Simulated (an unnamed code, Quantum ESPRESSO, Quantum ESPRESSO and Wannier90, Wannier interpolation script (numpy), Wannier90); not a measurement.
# Spin Hall response of honeycomb sheet of PBi

Wanted: a Wannier model of honeycomb sheet of PBi with spin–orbit coupling and its spin Hall conductivity.

Program: Quantum ESPRESSO and Wannier90. Level of theory: PBE, plane waves, spinors with spin–orbit coupling; Wannier interpolation. Results are calculated unless marked as measured.

**1. The starting structure**

The cell holds 2 atoms: 1 P and 1 Bi. Its edges and angles: a = 3.692 Å, b = 3.692 Å, c = 14.400 Å, α = 90.0°, β = 90.0°, γ = 120.0°. own sheet built from covalent radii, 13 A of vacuum; start for a relaxation. Vacuum lies along c.

 

**2. Coarse relaxation**

The built sheet is only a guess, so atoms and in-plane cell are relaxed first, cheaply: no spin–orbit coupling and a coarse mesh. The height of the cell is held.

input.yaml

```yaml
crystal:
  lattice:
    - [3.691544, 0.0, 0.0]
    - [-1.845772, 3.196971, 0.0]
    - [0.0, 0.0, 14.4]
  atoms:
    - { symbol: P, position: [0.33333333, 0.66666667, 0.54861111] }
    - { symbol: Bi, position: [0.66666667, 0.33333333, 0.45138889] }
kpoints:
  mp_grid: { grid: [5, 5, 1] }
scf:
  occupations: { method: fermi_dirac, width: 0.05 }
  max_iter: 100
hamiltonian:
  xc: pbe
relax:
  adjacent_minimum: "off"
  f_tol: 0.05
  max_steps: 40
  cell: { fix: [c, alpha, beta] }
```

Command:

```
$ dft run input.yaml --threads 4 --pin off --max-ram 10240MiB --backend cpu --events-out ev --progress --plain --runs-dir out
```

Numbers of over 12 decimals in the logs are rounded to 6 here.

The log of the run:

```text
Engine: dft, x86_64-unknown-linux-gnu
Pseudopotentials: kind: paw
Pseudopotential: P, paw, valence charge 5, recommended cutoff 420 eV (normal), P.paw
Pseudopotential: Bi, paw, valence charge 15, recommended cutoff 420 eV (normal), Bi.paw
Functional definition: PBE
  parameter kappa = 0.804
  parameter beta = 0.066725
  exchange = pbe_x(kappa = kappa, mu = beta*pi^2/3)
[...]
--- Relaxed structure (5 steps of the walk, 5 accepted, 1 SCFs on fresh bases) ---
  F+E_penalty+E_count = -13151.73700718 eV   max|allowed force component| = 2.310e-3 eV/Å   (the final SCF, on the basis selected at the relaxed cell)
  cell:  # Å, volume = 188.8040 Å³
    - [3.890981, 0.0, 0]
    - [-1.945490, 3.369688, 0]
    - [0, 0, 14.4]
  atoms:
    - { symbol: P, position: [0.333333, 0.666667, 0.551055] }
    - { symbol: Bi, position: [0.666667, 0.333333, 0.448945] }
[key lines of the parts left out:]
SCF converged after 8 iterations
Free energy (F): -13151.737007 eV
Fermi energy:    -0.619315 eV
P = ⅓ Tr σ = -0.0027 GPa (-0.027 kbar)
```

The job ended after 4 s (4 threads of Intel Xeon Platinum 8375C at 2.90GHz (Ice Lake), shared host; peak memory 0.47 GiB; 9.5 s of CPU time).

The steps of the relaxation:

```tsv
step	energy less that of the first step (eV)	largest force component (eV/Å)	pressure (GPa)	volume (Å³)
1	0.0000	1.7413	3.06	169.95
2	-0.1205	1.4163	-0.85	183.99
3	-0.2302	0.0421	-0.29	193.31
4	-0.2358	0.0147	-0.08	189.79
5	-0.2362	0.0017	-0.01	188.80
6*	-0.2377	0.0023	0.00	188.80
```

Relaxation steps marked * repeat the geometry before them on a plane-wave basis chosen anew for their cell, so energy and pressure can jump there.

Forces are held to the 6 operations that the run works with; a distortion that breaks them can't arise in this run.

```tsv
cell as run	before	after	change
a (Å)	3.692	3.891	+5.4 %
b (Å)	3.692	3.891	+5.4 %
```

The atoms that moved most (Å, along periodic axes as changes of fractional coordinates times the final cell, across vacuum about the mean position):

```tsv
atom	dx	dy	dz	length
P1	0.000	0.000	0.035	0.035
Bi2	0.000	0.000	-0.035	0.035
```

Final coordinates:

```cif
data_structure
_symmetry_space_group_name_H-M 'P 1'
_symmetry_Int_Tables_number 1
_cell_length_a 3.8910
_cell_length_b 3.8910
_cell_length_c 14.4000
_cell_angle_alpha 90.000
_cell_angle_beta 90.000
_cell_angle_gamma 120.000
_cell_volume 188.80
loop_
_atom_site_label
_atom_site_type_symbol
_atom_site_fract_x
_atom_site_fract_y
_atom_site_fract_z
_atom_site_occupancy
P1 P 0.33333 0.66667 0.55106 1
Bi2 Bi 0.66667 0.33333 0.44894 1
```

**3. Relaxation**

A finer mesh and a tighter force limit carry the relaxation on; a new start also renews the basis for the changed cell.

input.yaml

```yaml
crystal:
  lattice:
    - [3.8909805874, 0.0, 0.0]
    - [-1.9454902937, 3.3696880343, 0.0]
    - [0.0, 0.0, 14.4]
  atoms:
    - { symbol: P, position: [0.3333333333, 0.6666666667, 0.5510554843] }
    - { symbol: Bi, position: [0.6666666667, 0.3333333333, 0.4489445157] }
kpoints:
  mp_grid: { grid: [7, 7, 1] }
scf:
  occupations: { method: fermi_dirac, width: 0.05 }
  max_iter: 100
hamiltonian:
  xc: pbe
relax:
  adjacent_minimum: "off"
  f_tol: 0.01
  max_steps: 60
  cell: { fix: [c, alpha, beta] }
```

The log of the run:

```text
[...]
Crystal: 2 atoms, lattice volume = 188.804 Å³
Basis set: ecut = 420 eV, 3733 PW (Γ), exchange–correlation on 54×54×200 points (8 copies of the dense FFT grid, shifted against one another)
Bands: 14, of which v1, the nominal top of the filled ones, is band 10 counted from 1 (9 counted from 0)
Symmetry: 6 space group operations
[...]
k-points: 8 of 49 (time reversal used)
[...]
-0.000000       0.006824       0.000000
        0.000000       0.000000      -0.003833
  P = ⅓ Tr σ = 0.0033 GPa (0.033 kbar)
--- Relaxed structure (3 steps of the walk, 3 accepted, 1 SCFs on fresh bases) ---
[...]
cell:  # Å, volume = 188.0403 Å³
    - [3.883103, 0.0, 0]
    - [-1.941552, 3.362866, 0]
    - [0, 0, 14.4]
  atoms:
    - { symbol: P, position: [0.333333, 0.666667, 0.551162] }
    - { symbol: Bi, position: [0.666667, 0.333333, 0.448838] }
[key lines of the parts left out:]
SCF converged after 6 iterations
Free energy (F): -13151.771478 eV
Fermi energy:    -0.599556 eV
```

It took 2.1 s on 4 threads; peak memory 0.48 GiB; 7 s of CPU time.

The steps of the relaxation:

```tsv
step	energy less that of the first step (eV)	largest force component (eV/Å)	pressure (GPa)	volume (Å³)
1	0.0000	0.0072	-0.04	188.80
2	-0.0001	0.0413	-0.03	188.02
3	-0.0002	0.0044	0.00	188.04
4*	-0.0001	0.0044	0.00	188.04
```

Relaxation steps marked * repeat the geometry before them on a plane-wave basis chosen anew for their cell, so energy and pressure can jump there.

The run keeps the 6 symmetry operations that it works with, so distortions that break them were not tested.

```tsv
cell as run	before	after	change
a (Å)	3.891	3.883	-0.2 %
b (Å)	3.891	3.883	-0.2 %
```

The relaxed structure:

```
P Bi
1.0
     3.88310    0.00000    0.00000
    -1.94155    3.36287    0.00000
     0.00000    0.00000   14.40000
P Bi
1 1
Direct
  0.33333 0.66667 0.55116
  0.66667 0.33333 0.44884
```

The relaxations use PAW potentials, the runs below norm-conserving ones.

**4. The state with spin–orbit coupling**

A spin Hall current needs spin–orbit coupling here, so the states are spinors from the start. The run fixes the density and the energy scale for the windows of the Wannier step.

scf.in

```
&control
  calculation = 'scf', prefix = 'w', outdir = './tmp', pseudo_dir = './pseudo'
/
&system
  ibrav = 0, nat = 2, ntyp = 2
  ecutwfc = 56
  occupations = 'smearing', smearing = 'fd', degauss = 0.003675
  nbnd = 29
  noncolin = .true., lspinorb = .true.
/
&electrons
  conv_thr = 1e-09, mixing_beta = 0.4, mixing_mode = 'plain', electron_maxstep = 100
/
CELL_PARAMETERS angstrom
 3.88310314 0.00000000 -0.00000000
 -1.94155157 3.36286597 -0.00000000
 -0.00000000 -0.00000000 14.40000000
ATOMIC_SPECIES
 P 1.0 P.upf
 Bi 1.0 Bi.upf
ATOMIC_POSITIONS crystal
 P 0.33333333 0.66666667 0.55116226
 Bi 0.66666667 0.33333333 0.44883774
K_POINTS automatic
 6 6 1 0 0 0
```

Command:

```
$ OMP_NUM_THREADS=1 mpirun -n 4 pw.x -nk 4 -in scf.in > scf.out
```

The log of the run:

```text
[excerpt: banner, timings and solver notes left out]
Program PWSCF v.7.5 starts
     bravais-lattice index     =            0
     lattice parameter (alat)  =       7.3380  a.u.
     unit-cell volume          =    1268.9590 (a.u.)^3
     number of atoms/cell      =            2
     number of atomic types    =            2
     number of electrons       =        20.00
     number of Kohn-Sham states=           29
     kinetic-energy cutoff     =      56.0000  Ry
     charge density cutoff     =     224.0000  Ry
     scf convergence threshold =      1.0E-09
     mixing beta               =       0.4000
     number of iterations used =            8  plain     mixing
     Exchange-correlation= PBE
                           (   1   4   3   4   0   0   0)
     Non magnetic calculation with spin-orbit
     celldm(1)=   7.338001  celldm(2)=   0.000000  celldm(3)=   0.000000
     celldm(4)=   0.000000  celldm(5)=   0.000000  celldm(6)=   0.000000
     crystal axes: (cart. coord. in units of alat)
               a(1) = (   1.000000   0.000000  -0.000000 )
               a(2) = (  -0.500000   0.866025  -0.000000 )
               a(3) = (  -0.000000  -0.000000   3.708374 )
     reciprocal axes: (cart. coord. in units 2 pi/alat)
               b(1) = (  1.000000  0.577350  0.000000 )
               b(2) = (  0.000000  1.154701  0.000000 )
               b(3) = (  0.000000  0.000000  0.269660 )
     PseudoPot. # 1 for P  read from file:
     ./pseudo/P.upf
     Pseudo is Norm-conserving + core correction, Zval =  5.0
     Generated using ONCVPSP code by D. R. Hamann
     PseudoPot. # 2 for Bi read from file:
     ./pseudo/Bi.upf
     Pseudo is Norm-conserving + core correction, Zval = 15.0
     Generated using ONCVPSP code by D. R. Hamann
     atomic species   valence    mass     pseudopotential
     P                 5.00     1.00000     P ( 1.00)
     Bi               15.00     1.00000     Bi( 1.00)
      6 Sym. Ops. (no inversion) found
   Cartesian axes
     site n.     atom                  positions (alat units)
         1        P      tau(   1) = (  -0.0000000   0.5773503   2.0439160  )
         2        Bi     tau(   2) = (   0.5000000   0.2886751   1.6644584  )
     number of k points=     7  Fermi-Dirac smearing, width (Ry)=  0.0037
                       cart. coord. in units 2pi/alat
        k(    1) = (   0.0000000   0.0000000   0.0000000), wk =   0.0277778
        k(    2) = (   0.0000000   0.1924501   0.0000000), wk =   0.1666667
[... cut ...]
    -2.8489  -2.5454  -1.9437  -1.7347   0.0774   0.4371   1.8778   2.4875
     2.9746   3.1483   4.4301   4.4751   5.0917
          k = 0.0000-0.5774 0.0000 (  8988 PWs)   bands (ev):
   -24.9409 -24.9409 -24.8955 -24.8955 -21.9832 -21.9832 -21.9375 -21.9375
   -21.8958 -21.8958 -11.7000 -11.7000  -9.8148  -9.8148  -4.4535  -4.4535
    -2.9944  -2.9944  -2.4080  -2.4080   0.5043   0.5043   1.7597   1.7597
     3.0417   3.0417   4.6333   4.6333   6.1181
          k = 0.1667 0.2887 0.0000 (  8973 PWs)   bands (ev):
   -24.9473 -24.9430 -24.8977 -24.8943 -21.9886 -21.9794 -21.9397 -21.9361
   -21.9062 -21.9029 -12.8542 -12.8180  -8.6171  -8.5485  -4.4420  -3.6406
    -3.4721  -2.8502  -1.7479  -1.4781   0.8506   1.2206   1.6693   2.2606
     2.8880   3.1013   4.2651   4.2860   4.8681
          k = 0.1667 0.4811 0.0000 (  8978 PWs)   bands (ev):
   -24.9444 -24.9364 -24.8972 -24.8943 -21.9853 -21.9708 -21.9449 -21.9363
   -21.8987 -21.8976 -11.8024 -11.7653  -9.6408  -9.5724  -4.8319  -4.2210
    -3.7690  -3.3138  -2.4146  -2.1357   0.8739   1.1966   1.7981   2.1887
     2.7298   2.9275   5.0019   5.1152   5.8067
          k = 0.3333 0.5774 0.0000 (  9003 PWs)   bands (ev):
   -24.9443 -24.9325 -24.8980 -24.8942 -21.9809 -21.9568 -21.9555 -21.9389
   -21.8981 -21.8979 -11.0411 -11.0385 -10.3391 -10.2121  -5.3665  -4.6218
    -3.6139  -2.8635  -2.8370  -2.6888   0.4504   0.9197   2.0528   2.7464
     3.1386   3.2425   6.0292   6.1356   6.3381
     the Fermi energy is    -0.5480 ev
!    total energy              =    -177.60105534 Ry
     estimated scf accuracy    <          4.2E-10 Ry
     smearing contrib. (-TS)   =      -0.00000007 Ry
     internal energy E=F+TS    =    -177.60105527 Ry
     The total energy is F=E-TS. E is the sum of the following terms:
     one-electron contribution =    -362.71229722 Ry
     hartree contribution      =     185.26710599 Ry
     xc contribution           =     -47.07298370 Ry
     ewald contribution        =      46.91711966 Ry
     convergence has been achieved in  10 iterations
     XML data file, charge density, pseudopotentials, collected wavefunctions
     Called by init_run:
     Called by electrons:
     Called by c_bands:
     Called by *egterg:
     Called by h_psi:
     General routines
     Parallel routines
=------------------------------------------------------------------------------=
   JOB DONE.
=------------------------------------------------------------------------------=
=------------------------------------------------------------------------------=
   JOB DONE.
=------------------------------------------------------------------------------=
```

This step gave:

```yaml
fermi_energy: -0.548 eV
```

The run, held to time reversal, converged; its Fermi energy lies at -0.55 eV on this program's zero.

**5. States along a path**

A path that lies mostly off the mesh serves as the test of the interpolation.

bands.in

```
&control
  calculation = 'bands', prefix = 'w', outdir = './tmp', pseudo_dir = './pseudo', verbosity = 'low'
/
&system
  ibrav = 0, nat = 2, ntyp = 2
  ecutwfc = 56
  occupations = 'smearing', smearing = 'fd', degauss = 0.003675
  nbnd = 29
  noncolin = .true., lspinorb = .true.
/
&electrons
  conv_thr = 1e-09, mixing_beta = 0.4, mixing_mode = 'plain', electron_maxstep = 100, diago_full_acc = .true.
/
CELL_PARAMETERS angstrom
 3.88310314 0.00000000 -0.00000000
 -1.94155157 3.36286597 -0.00000000
 -0.00000000 -0.00000000 14.40000000
ATOMIC_SPECIES
 P 1.0 P.upf
 Bi 1.0 Bi.upf
ATOMIC_POSITIONS crystal
 P 0.33333333 0.66666667 0.55116226
 Bi 0.66666667 0.33333333 0.44883774
K_POINTS crystal_b
4
 0.00000000 0.00000000 0.00000000 10
 0.50000000 -0.00000000 -0.00000000 10
 0.33333333 0.33333333 -0.00000000 10
 0.00000000 0.00000000 0.00000000 10
```

Command:

```
$ OMP_NUM_THREADS=1 mpirun -n 4 pw.x -nk 4 -in bands.in > bands.out
```

The log of the run:

```text
[excerpt: banner, timings and solver notes left out]
[banner, memory and clock lines left out]
     bravais-lattice index     =            0
     lattice parameter (alat)  =       7.3380  a.u.
     unit-cell volume          =    1268.9590 (a.u.)^3
     number of atoms/cell      =            2
     number of atomic types    =            2
     number of electrons       =        20.00
     number of Kohn-Sham states=           29
     kinetic-energy cutoff     =      56.0000  Ry
     charge density cutoff     =     224.0000  Ry
     Exchange-correlation= PBE
[...]
-1.5159  -1.4225  -1.2953  -1.2160   0.2702   0.4805   1.6210   1.8016
     2.8500   2.9071   3.3271   3.3299   3.8893
          k = 0.0000 0.0000 0.0000 (  8999 PWs)   bands (ev):
   -24.9532 -24.9532 -24.8968 -24.8968 -21.9974 -21.9974 -21.9303 -21.9303
   -21.9153 -21.9153 -13.7824 -13.7824  -8.1765  -8.1765  -2.1507  -2.1507
    -1.3177  -1.3177  -1.1093  -1.1093   0.0941   0.0941   1.7108   1.7108
     2.9251   2.9251   3.2747   3.2747   3.8458
     XML data file, pseudopotentials, collected wavefunctions
```

**6. Non-self-consistent run**

This interface needs every point of a uniform mesh, without symmetry, and many empty states for the outer window.

nscf.in

```
&control
  calculation = 'nscf', prefix = 'w', outdir = './tmp', pseudo_dir = './pseudo', verbosity = 'low'
/
&system
  ibrav = 0, nat = 2, ntyp = 2
  ecutwfc = 56
  occupations = 'smearing', smearing = 'fd', degauss = 0.003675
  nbnd = 64
  noncolin = .true., lspinorb = .true.
  nosym = .true., noinv = .true.
/
&electrons
  conv_thr = 1e-09, mixing_beta = 0.4, mixing_mode = 'plain', electron_maxstep = 100, diago_full_acc = .true.
/
CELL_PARAMETERS angstrom
 3.88310314 0.00000000 -0.00000000
 -1.94155157 3.36286597 -0.00000000
 -0.00000000 -0.00000000 14.40000000
ATOMIC_SPECIES
 P 1.0 P.upf
 Bi 1.0 Bi.upf
ATOMIC_POSITIONS crystal
 P 0.33333333 0.66666667 0.55116226
 Bi 0.66666667 0.33333333 0.44883774
K_POINTS crystal
16
 0.0000000000 0.0000000000 0.0000000000 0.06250000
 0.0000000000 0.2500000000 0.0000000000 0.06250000
 0.0000000000 0.5000000000 0.0000000000 0.06250000
 ... (the rest of the uniform mesh)
```

Command:

```
$ OMP_NUM_THREADS=1 mpirun -n 4 pw.x -nk 4 -in nscf.in > nscf.out
```

The log of the run:

```text
[excerpt: banner, timings and solver notes left out]
[banner, memory and clock lines left out]
     bravais-lattice index     =            0
     lattice parameter (alat)  =       7.3380  a.u.
     unit-cell volume          =    1268.9590 (a.u.)^3
     number of atoms/cell      =            2
     number of atomic types    =            2
     number of electrons       =        20.00
     number of Kohn-Sham states=           64
     kinetic-energy cutoff     =      56.0000  Ry
     charge density cutoff     =     224.0000  Ry
[...]
2.9191   3.3319   5.1817   5.3471   5.9422   5.9957   6.1470   6.1850
     6.5095   6.5554   6.9956   7.0638   8.1399   8.2565   8.5213   8.5823
     8.8360   8.8613   9.2287   9.3008   9.6272   9.6408   9.6780   9.7092
    10.3095  10.6238  10.8681  11.0355  11.4363  11.5843  11.6843  11.6933
    12.0681  12.2037  12.6035  12.6161  12.7658  12.7831  12.8219  12.8863
     the Fermi energy is    -0.5194 ev
     (compare with:    -0.5480 eV, computed in scf)
     XML data file, pseudopotentials, collected wavefunctions
```

**7. Overlaps, projections and spin matrices**

Overlaps between neighbouring points give spreads and the position operator; the spin matrices serve the spin current.

pw2wan.in

```
&inputpp
  outdir = './tmp', prefix = 'w', seedname = 'w'
  write_mmn = .true., write_amn = .true., write_spn = .true., spn_formatted = .true.
/
```

Command:

```
$ OMP_NUM_THREADS=1 mpirun -n 4 pw2wannier90.x -in pw2wan.in > pw2wannier90.out
```

The log of the run:

```text
[excerpt: banner, timings and solver notes left out]
[banner, memory and clock lines left out]
     Reading nscf_save data
     ./tmp/w.save/
     IMPORTANT: XC functional enforced from input :
     Exchange-correlation= PBE
                           (   1   4   3   4   0   0   0)
     Any further DFT definition will be discarded
     Please, verify this is what you really want
     Reading collected, re-writing distributed wavefunctions
      Spin CASE ( non-collinear )
  Wannier mode is: standalone
  -----------------
  *** Reading nnkp
  -----------------
[...]
-0.000005    0.577353    2.043908  1  1  1    1.000000
[... cut ...]
  *** Compute  A projections
  Number of local k points =       16
  AMN calculated
  ---------------
  *** Compute  M
  ---------------
  Number of local k points =       16
  MMN calculated
  ------------------
  *** Compute  Spin
  ------------------
  Number of local k points =       16
  SPIN calculated
  *** Orbital terms are not computed
  *** SHC terms are not computed
  ----------------
  *** Write bands
  ----------------
  *** Plot info is not printed
  *** Parity info is not printed
  ------------
  *** Stop pp
  ------------
     Internal routines:
     Internal routines:
```

(Part 1 of 2 ends here.)

[Logs and program files are shortened in this print: banners, set-up blocks, solver, clock and traceback lines can be left out without a mark of their own.]

[Logs are printed without paths, hosts, clocks, repeated set-up lines and the standing remarks that a program may print on its own settings, such as how far it seeks lower states.]

[Hosts, paths, dates, database ids (printed as entryN), source tags and the programs' standing remarks are cut or masked in the printed files.]

[Where a cell is said to come from a database of computed structures, the database is the Materials Project.]

[Lattice constants of own cells that a recipe calls measured were typed without a cited source.]
